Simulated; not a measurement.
# Sr on Pt(100): change of the work function, part 5 of 5

Aim: the work function of Pt(100) at several coverages of Sr (hollow site), and the dipole that each adsorbate carries.

Plane-wave DFT, PBE-D3(BJ), built-in PAW (the session's first sound run).

So far, work function, upper face (eV): step 2 (the clean slab, PBE D3(BJ)) 5.63; step 7 (the 0.25 ML cell at another level of theory, cutoff 420 eV, functional PBEsol) 1.74; step 8 (the 0.25 ML cell at another level of theory, cutoff 500 eV, functional r2SCAN) 1.71; step 9 (the 0.25 ML cell at another level of theory, cutoff 1142.88 eV, functional PBE, PBE norm-conserving) 1.76; step 10 (the 0.25 ML cell at another level of theory, cutoff 420 eV, functional RPBE) 1.66.

## (12) Varying the input: crystal.symmetry = {"detect": false}

This step: plane-wave DFT, PBE-D3(BJ), built-in PAW.

System of this step: Sr/Pt(100). The cell holds 18 atoms: 16 Pt and 2 Sr. Cell: a = 5.544 Å, b = 5.544 Å, c = 26.733 Å, α = 90.0°, β = 90.0°, γ = 90.0°. Vacuum lies along c.

A run with a changed input: it repeats the earlier run at 0.5 ML with crystal.symmetry to detect: false.

input.yaml

```yaml
crystal:
  lattice:
    - [5.5437171646, 0.0, 0.0]
    - [0.0, 5.5437171646, 0.0]
    - [0.0, 0.0, 26.7327229735]
  atoms:
    - { symbol: Pt, position: [0.25, 0.25, 0.3366660407] }
    - { symbol: Pt, position: [0.0, 0.0, 0.4099844228] }
    - { symbol: Pt, position: [0.25, 0.25, 0.4833447535] }
    - { symbol: Pt, position: [0.0, 0.0, 0.555970988] }
    - { symbol: Pt, position: [0.25, 0.75, 0.3366660407] }
    - { symbol: Pt, position: [0.0, 0.5, 0.4099844228] }
    - { symbol: Pt, position: [0.25, 0.75, 0.4833447535] }
    - { symbol: Pt, position: [0.0, 0.5, 0.555970988] }
    - { symbol: Pt, position: [0.75, 0.25, 0.3366660407] }
    - { symbol: Pt, position: [0.5, 0.0, 0.4099844228] }
    - { symbol: Pt, position: [0.75, 0.25, 0.4833447535] }
    - { symbol: Pt, position: [0.5, 0.0, 0.555970988] }
    - { symbol: Pt, position: [0.75, 0.75, 0.3366660407] }
    - { symbol: Pt, position: [0.5, 0.5, 0.4099844228] }
    - { symbol: Pt, position: [0.75, 0.75, 0.4833447535] }
    - { symbol: Pt, position: [0.5, 0.5, 0.555970988] }
    - { symbol: Sr, position: [0.25, 0.25, 0.6633339593] }
    - { symbol: Sr, position: [0.75, 0.75, 0.6633339593] }
  symmetry: { detect: false }
kpoints:
  mp_grid: { grid: [6, 6, 1] }
hamiltonian:
  xc: pbe
  dispersion: d3bj
scf:
  occupations: { method: fermi_dirac, width: 0.1 }
  convergence: { dr2_threshold: 1.0e-08 }
efield:
  axis: 3
  dipole_correction: true
  ramp_position: 0.97
  ramp_width: 0.06
relax:
  f_tol: 0.02
  max_steps: 60
  constraints: [{ sites: [0, 1, 4, 5, 8, 9, 12, 13] }]
output:
  bader: true
  dos: { projected: true, e_range: [-8, 4] }
  write_potential: true
  write_density: true
  volumetric_format: npy
```

Command:

```sh
dft run input.yaml --threads 4 --pin off --max-ram 12288MiB --backend cpu --events-out ev --progress --plain --runs-dir out
```

Numbers of over 12 decimals in the logs are rounded to 6 here.

The program printed:

```text
the start keeps a symmetry that the run doesn't impose, so 10 atoms are moved at random by 1.00e-2 Å, to let the relaxation leave a saddle point. relax.escape_saddle: false keeps them in place
[...]
Crystal: 18 atoms, lattice volume = 821.571 Å³
Basis set: ecut = 420 eV, 16125 PW (Γ), exchange–correlation on 80×80×360 points (8 copies of the dense FFT grid, shifted against one another)
Bands: 185, of which v1, the nominal top of the filled ones, is band 154 counted from 1 (153 counted from 0)
Symmetry: 1 space group operations
k-points: 20 of 36 (time reversal used)
[...]
SCF iter   1: F=—  HF=-207463.209597 eV  |F-HF|=—  |Δ(HF+E_count)|=         —  Δρ=8.39e-3  dr2=6.94e0  ethr=1.77e-3  p=0.430 e·Å  D=9.48e-2 V/Å  ΔV_dip=-2.53 eV  dr2_dipole=1.98e-1  V_vac-E_F(+/−)=2.69/5.23 eV  ⟨swp⟩=12.2  Hψ=19151  notcnv=0  defer=31
[...]
SCF iter  13: F=-207463.038913 eV  HF=-207463.038913 eV  |F-HF|=2.91e-9  |Δ(HF+E_count)|=   1.91e-8  Δρ=3.58e-7  dr2=3.26e-9  ethr=3.25e-12  p=0.432 e·Å  D=9.52e-2 V/Å  ΔV_dip=-2.55 eV  dr2_dipole=4.80e-10  V_vac-E_F(+/−)=3.10/5.65 eV  ⟨swp⟩=16.1  Hψ=28171  notcnv=0
SCF 1 converged in 13 iterations: F = -207463.038913 eV  dr2 = 3.26e-9
[...]
relax step   1: F+E_penalty+E_count = -207463.03891302 eV  Δ(F+E_penalty+E_count) = +0.000e0 eV  max|allowed force component| = 1.593e0 eV/Å  Δτ_max = 0.0000 Å  (13 SCF iters, accepted)
[...]
SCF iter  13: F=-207463.887091 eV  HF=-207463.887091 eV  |F-HF|=3.67e-9  |Δ(HF+E_count)|=   1.43e-8  Δρ=3.38e-7  dr2=4.50e-9  ethr=1.05e-12  p=0.445 e·Å  D=9.80e-2 V/Å  ΔV_dip=-2.62 eV  dr2_dipole=5.21e-12  V_vac-E_F(+/−)=3.03/5.65 eV  ⟨swp⟩=16.4  Hψ=27828  notcnv=0
SCF 2 converged in 13 iterations: F = -207463.887091 eV  dr2 = 4.50e-9
[...]
relax step   2: F+E_penalty+E_count = -207463.88709061 eV  Δ(F+E_penalty+E_count) = -8.482e-1 eV  max|allowed force component| = 1.302e0 eV/Å  Δτ_max = 0.1949 Å  (13 SCF iters, accepted)
[...]
SCF iter  13: F=-207464.320341 eV  HF=-207464.320341 eV  |F-HF|=1.95e-9  |Δ(HF+E_count)|=   1.02e-8  Δρ=3.41e-7  dr2=4.98e-9  ethr=3.25e-12  p=0.475 e·Å  D=1.05e-1 V/Å  ΔV_dip=-2.80 eV  dr2_dipole=6.48e-13  V_vac-E_F(+/−)=2.86/5.66 eV  ⟨swp⟩=17.3  Hψ=29021  notcnv=0
SCF 3 converged in 13 iterations: F = -207464.320341 eV  dr2 = 4.98e-9
[...]
relax step   3: F+E_penalty+E_count = -207464.32034066 eV  Δ(F+E_penalty+E_count) = -4.333e-1 eV  max|allowed force component| = 5.887e-1 eV/Å  Δτ_max = 0.1949 Å  (13 SCF iters, accepted)
[...]
relax step   4: F+E_penalty+E_count = -207464.39892497 eV  Δ(F+E_penalty+E_count) = -7.858e-2 eV  max|allowed force component| = 1.345e-1 eV/Å  Δτ_max = 0.1404 Å  (12 SCF iters, accepted)
SCF iter   1: F=—  HF=-207464.404912 eV  |F-HF|=—  |Δ(HF+E_count)|=         —  Δρ=7.00e-4  dr2=2.68e-2  ethr=3.35e-5  p=0.488 e·Å  D=1.08e-1 V/Å  ΔV_dip=-2.87 eV  dr2_dipole=3.06e-3  V_vac-E_F(+/−)=2.78/5.65 eV  ⟨swp⟩=3.0  Hψ=6993  notcnv=0  defer=172
[...]
SCF iter   9: F=-207464.402877 eV  HF=-207464.402877 eV  |F-HF|=7.04e-9  |Δ(HF+E_count)|=   4.09e-8  Δρ=4.22e-7  dr2=5.36e-9  ethr=3.25e-12  p=0.493 e·Å  D=1.09e-1 V/Å  ΔV_dip=-2.90 eV  dr2_dipole=3.73e-10  V_vac-E_F(+/−)=2.74/5.65 eV  ⟨swp⟩=16.9  Hψ=30516  notcnv=0
SCF 5 converged in 9 iterations: F = -207464.402877 eV  dr2 = 5.36e-9
relax step   5: F+E_penalty+E_count = -207464.40287732 eV  Δ(F+E_penalty+E_count) = -3.952e-3 eV  max|allowed force component| = 6.694e-3 eV/Å  Δτ_max = 0.0136 Å  (9 SCF iters, accepted)
[...]
WARN: the relaxation ended near the 16 symmetry operations of its rattled start. A stable structure does so, and so can a saddle point along a move or strain that wasn't checked. `relax.random_displacement` or `relax.escape_saddle: true` tries the moves, and a distorted `crystal.lattice` a strain
SCF converged after 9 iterations
Free energy (F): -207464.402877 eV
[...]
Internal energy: -207463.539561 eV  (E = F + TS)
E sigma→0 (E₀):  -207463.971219 eV
Entropy (-TS):   -0.863316 eV (-47.962 meV/atom)
Fermi energy:    5.024534 eV
Dipole field:    D = 0.108649 V/Å  (p = 0.493299 e·Å, saw-weighted, corrected)
Work function:   Φ+ = 2.7447 eV   Φ− = 5.6492 eV
[...]
--- Forces (eV/Å), atoms counted from 1 ---
  atom   1  Pt     0.00003994    -0.00000876     0.11615542
  atom   2  Pt    -0.00022598     0.00006978    -0.09223633
  atom   3  Pt     0.00010417    -0.00002775     0.00658499
  atom   4  Pt    -0.00016531    -0.00011797    -0.00234562
  atom   5  Pt     0.00004195    -0.00000920     0.06578372
  atom   6  Pt    -0.00025027     0.00008612    -0.09226397
  atom   7  Pt     0.00000606    -0.00008940     0.00649318
  atom   8  Pt     0.00001371     0.00007520    -0.00214313
  atom   9  Pt     0.00004013    -0.00001407     0.06578377
  atom  10  Pt    -0.00028306     0.00012441    -0.09235708
  atom  11  Pt     0.00008864     0.00006309     0.00649535
  atom  12  Pt     0.00033832    -0.00026734    -0.00297851
  atom  13  Pt     0.00004623    -0.00002024     0.11614274
  atom  14  Pt    -0.00026364     0.00003549    -0.09221729
  atom  15  Pt     0.00010625    -0.00001891     0.00669418
  atom  16  Pt     0.00019433     0.00019770    -0.00216522
  atom  17  Sr     0.00025077    -0.00027531    -0.00529262
  atom  18  Sr    -0.00008256     0.00019723    -0.00608989
  max |Σ_I F_I| component: 4.37e-5 eV/Å
--- Band table (eV; the first three rows and the last of 20) ---
  k-point 0: bands = [... 150 lower, 5.2047, 5.2047, 5.2662, 5.5266, 5.5459, 5.5760, 5.7291, 5.7292, ... 27 higher]
  k-point 1: bands = [... 150 lower, 4.9881, 5.0083, 5.1469, 5.1695, 5.2786, 5.3652, 5.5651, 5.5709, ... 27 higher]
  k-point 2: bands = [... 150 lower, 4.9115, 4.9171, 4.9983, 5.0167, 5.0440, 5.1048, 5.2458, 5.2784, ... 27 higher]
  k-point 19: bands = [... 150 lower, 3.9809, 3.9810, 4.8185, 4.8185, 4.9103, 4.9103, 5.0399, 5.0400, ... 27 higher]
--- Relaxed structure (5 steps of the walk, 5 accepted, 0 SCFs on fresh bases) ---
  F+E_penalty+E_count = -207464.40287732 eV   max|allowed force component| = 6.694e-3 eV/Å
  atoms:
    - { symbol: Pt, position: [0.250000, 0.250000, 0.336666] }
    - { symbol: Pt, position: [0.0, 0.0, 0.409984] }
    - { symbol: Pt, position: [0.249983, 0.250003, 0.483424] }
    - { symbol: Pt, position: [-2.8227313992090462e-5, 7.411421560739333e-6, 0.559364] }
    - { symbol: Pt, position: [0.250000, 0.750000, 0.336666] }
    - { symbol: Pt, position: [0.0, 0.500000, 0.409984] }
    - { symbol: Pt, position: [0.249986, 0.750011, 0.484433] }
    - { symbol: Pt, position: [-3.323124297882426e-5, 0.500011, 0.559360] }
    - { symbol: Pt, position: [0.750000, 0.250000, 0.336666] }
    - { symbol: Pt, position: [0.500000, 0.0, 0.409984] }
    - { symbol: Pt, position: [0.749979, 0.249999, 0.484433] }
    - { symbol: Pt, position: [0.499968, 1.2859784477172151e-5, 0.559371] }
    - { symbol: Pt, position: [0.750000, 0.750000, 0.336666] }
    - { symbol: Pt, position: [0.500000, 0.500000, 0.409984] }
    - { symbol: Pt, position: [0.749980, 0.750008, 0.483424] }
    - { symbol: Pt, position: [0.499970, 0.500008, 0.559362] }
    - { symbol: Sr, position: [0.249945, 0.250034, 0.643094] }
    - { symbol: Sr, position: [0.749969, 0.750000, 0.643099] }
--- Bader charges: 18 sites ---
  site symbol  charge [e]  shift [e]
     0     Pt     -0.0494     0.0000
     1     Pt      0.0545     0.0000
     2     Pt      0.0069     0.0000
     3     Pt     -0.4653     0.0000
     4     Pt     -0.0535     0.0000
     5     Pt      0.0545     0.0000
     6     Pt      0.0107     0.0000
     7     Pt     -0.4651     0.0000
     8     Pt     -0.0535     0.0000
     9     Pt      0.0545     0.0000
    10     Pt      0.0107     0.0000
    11     Pt     -0.4654     0.0000
    12     Pt     -0.0494     0.0000
    13     Pt      0.0545     0.0000
    14     Pt      0.0068     0.0000
    15     Pt     -0.4651     0.0000
    16     Sr      0.9070     0.0000
    17     Sr      0.9069     0.0000
  estimated error of the sums over rays = 5.0e-4 e
```

Run time: 9.8 min. Hardware: 4 threads of Arm Neoverse V2, shared host; peak memory 4.7 GiB.

Relaxation path:

```tsv
step	energy less that of the first step (eV)	largest force component (eV/Å)
1	0.0000	1.5926
2	-0.8482	1.3021
3	-1.2814	0.5887
4	-1.3600	0.1345
5	-1.3640	0.0067
```

The atoms that moved most (Å):

```tsv
atom	dx	dy	dz	length
Sr17	0.000	0.000	-0.541	0.541
Sr18	0.000	0.000	-0.541	0.541
Pt12	0.000	0.000	0.091	0.091
Pt4	0.000	0.000	0.091	0.091
Pt16	0.000	0.000	0.091	0.091
Pt8	0.000	0.000	0.091	0.091
Pt11	0.000	0.000	0.029	0.029
Pt7	0.000	0.000	0.029	0.029
```

The relaxed structure:

```xyz
18
Lattice="5.5437 0.0000 0.0000 0.0000 5.5437 0.0000 0.0000 0.0000 26.7327" Properties=species:S:1:pos:R:3
Pt    1.3859    1.3859    9.0000
Pt    0.0000    0.0000   10.9600
Pt    1.3858    1.3859   12.9232
Pt   -0.0002    0.0000   14.9533
Pt    1.3859    4.1578    9.0000
Pt    0.0000    2.7719   10.9600
Pt    1.3859    4.1578   12.9502
Pt   -0.0002    2.7719   14.9532
Pt    4.1578    1.3859    9.0000
Pt    2.7719    0.0000   10.9600
Pt    4.1577    1.3859   12.9502
Pt    2.7717    0.0001   14.9535
Pt    4.1578    4.1578    9.0000
Pt    2.7719    2.7719   10.9600
Pt    4.1577    4.1578   12.9232
Pt    2.7717    2.7719   14.9533
Sr    1.3856    1.3861   17.1917
Sr    4.1576    4.1578   17.1918
```

This step gave:

```yaml
energy_at_zero_smearing: -207463.9712 eV
work_function_upper_face: 2.745 eV
work_function_lower_face: 5.649 eV
dipole_along_the_normal: 0.4933 e·Å
step_between_the_vacuum_levels: -2.905 eV
```

The density of states has structure finer than the step of the table below, so its rows give means over 0.25 eV, whole bins alone (the curve runs from -8 to 1.98 eV). Peaks (eV: height): -4.960: 44.3, -3.400: 49.5, -3.280: 51.6, -3.070: 65.5, -2.260: 47.1, -2.200: 46.6, -0.030: 49.1.

The density of states by energy, zero at the Fermi level; means over each step:

```tsv
energy (eV)	density of states (states/eV a cell)
-7.75	1.62
-7.50	3.13
-7.25	3.26
-7.00	4.38
-6.75	9.07
-6.50	9.22
-6.25	14.0
-6.00	18.9
-5.75	23.3
-5.50	20.3
-5.25	18.0
-5.00	17.9
-4.75	16.7
-4.50	21.1
-4.25	21.6
-4.00	26.4
-3.75	21.7
-3.50	29.5
-3.25	36.3
-3.00	30.6
-2.75	17.0
-2.50	24.2
-2.25	36.9
-2.00	24.5
-1.75	27.7
-1.50	26.5
-1.25	25.9
-1.00	28.7
-0.75	29.7
-0.50	23.7
-0.25	22.0
0.00	30.6
0.25	18.4
0.50	11.6
0.75	10.3
1.00	8.09
1.25	5.62
1.50	7.63
1.75	7.23
```

Projected DOS per atom over height of the atomic layer and energy from the Fermi level. Layers: Pt4 Pt4 Pt4 Pt4 Sr2 from below.

Ten even steps from '_' (0.01 states/eV) to '@' (2.71 states/eV), each cell a mean:
```
__..______
__________
..........
::::::::..
******--..
##++====..
%%++==**__
##--++++__
**--==##__
@@==++%%..
==::::##__
##%%##%%__
==++++**__
==++++++__
--==--==__
--====--__
--****--__
::****::__
__----..__
__::::____
__....____
__________
```
Columns: height of the atomic layer (Å) from 9 to 17.2 (not evenly spaced); rows upwards: energy from the Fermi level (eV) from -7.96 to 1.95.

```tsv
quantity	this run	earlier run	difference
work function, upper face (eV)	2.745	2.744	9.0e-4
work function, lower face (eV)	5.649	5.649	9.9e-5
dipole along the normal (e·Å)	0.4933	0.4934	-1.4e-4
```

Nothing in the table moves by 0.01 in its unit (for the dipole 0.5 % and 5e-5 e·Å). The run took 60 SCF cycles against 77.

## (13) Varying the input

System of this step: Pt(100). The cell holds 4 atoms: 4 Pt. Its edges and angles: a = 2.772 Å, b = 2.772 Å, c = 23.880 Å, α = 90.0°, β = 90.0°, γ = 90.0°. Vacuum lies along c.

An input spoilt on purpose, to show how the run answers: it repeats the earlier run at 0 ML with efield.amplitude to 0 and efield.dipole_correction from true to false, and scf.max_iter set to 75.

input.yaml

```yaml
crystal:
  lattice:
    - [2.7718585823, 0.0, 0.0]
    - [0.0, 2.7718585823, 0.0]
    - [0.0, 0.0, 23.88]
  atoms:
    - { symbol: Pt, position: [0.5, 0.5, 0.3768844221] }
    - { symbol: Pt, position: [0.0, 0.0, 0.458961474] }
    - { symbol: Pt, position: [0.5, 0.5, 0.541038526] }
    - { symbol: Pt, position: [0.0, 0.0, 0.6231155779] }
kpoints:
  mp_grid: { grid: [11, 11, 1] }
hamiltonian:
  xc: pbe
  dispersion: d3bj
scf:
  occupations: { method: fermi_dirac, width: 0.1 }
  convergence: { dr2_threshold: 1.0e-08 }
  max_iter: 75
efield:
  axis: 3
  dipole_correction: false
  ramp_position: 0.97
  ramp_width: 0.06
  amplitude: 0
relax:
  f_tol: 0.02
  max_steps: 60
  constraints: [{ sites: [0, 1] }]
output:
  write_potential: true
  write_density: true
  volumetric_format: npy
```

The program printed:

```text
Error: invalid value for `efield.amplitude`: is zero with dipole_correction: false — the section would apply nothing; set a non-zero amplitude, enable dipole_correction, or remove the block
```

Wall time 0.02 s (4 threads); peak memory 0.031 GiB.

The program refused the input before any cycle.

The program's message: “Error: invalid value for `efield.amplitude`: is zero with dipole_correction: false — the section would apply nothing; set a non-zero amplitude, enable dipole_correction, or remove the block”

The fault put into the input: a field block that applies nothing.

## (14) Outcome

```yaml
work_function_of_the_clean_face: 5.63 eV
work_function_at_0p11_ml: 2.83 eV
work_function_at_0p25_ml: 1.76 eV
work_function_at_0p5_ml: 2.74 eV
dipole_per_adsorbate_at_0p11_ml_positive_end_outwards: 5.18 D
```

What this shows: Sr lowers the work function of Pt(100) at the lowest coverage, by 2.80 eV: the adsorbate layer has its positive end outwards. The dipole per adsorbate falls from 5.18 to 1.18 D as the layer fills. Neighbouring dipoles depolarise each other, and heights and bonding change with coverage too. The work function passes a minimum near 0.25 ML among the coverages run and rises again. The slab has 4 layers, at the tabulated experimental lattice constant, one starting site was run, and quantum-size effects of a slab this thin can reach one or two tenths of an eV.

[Logs are printed without paths, hosts, clocks, repeated set-up lines and the standing remarks that a program may print on its own settings, such as how far it seeks lower states.]

[Hosts, paths, dates, database ids (printed as entryN), source tags and the programs' standing remarks are cut or masked in the printed files.]

[Maps of the electrostatic potential energy from the program leave out the sawtooth potential of an applied field or a dipole correction, so their vacuum need not be flat; planar profiles and work functions include it.]

[The density of states shown here was stored with 400 of the rows of the run's finer table, so its peaks can read low, often by over a quarter, or be missed, and its means over a window can be off by a tenth or more.]
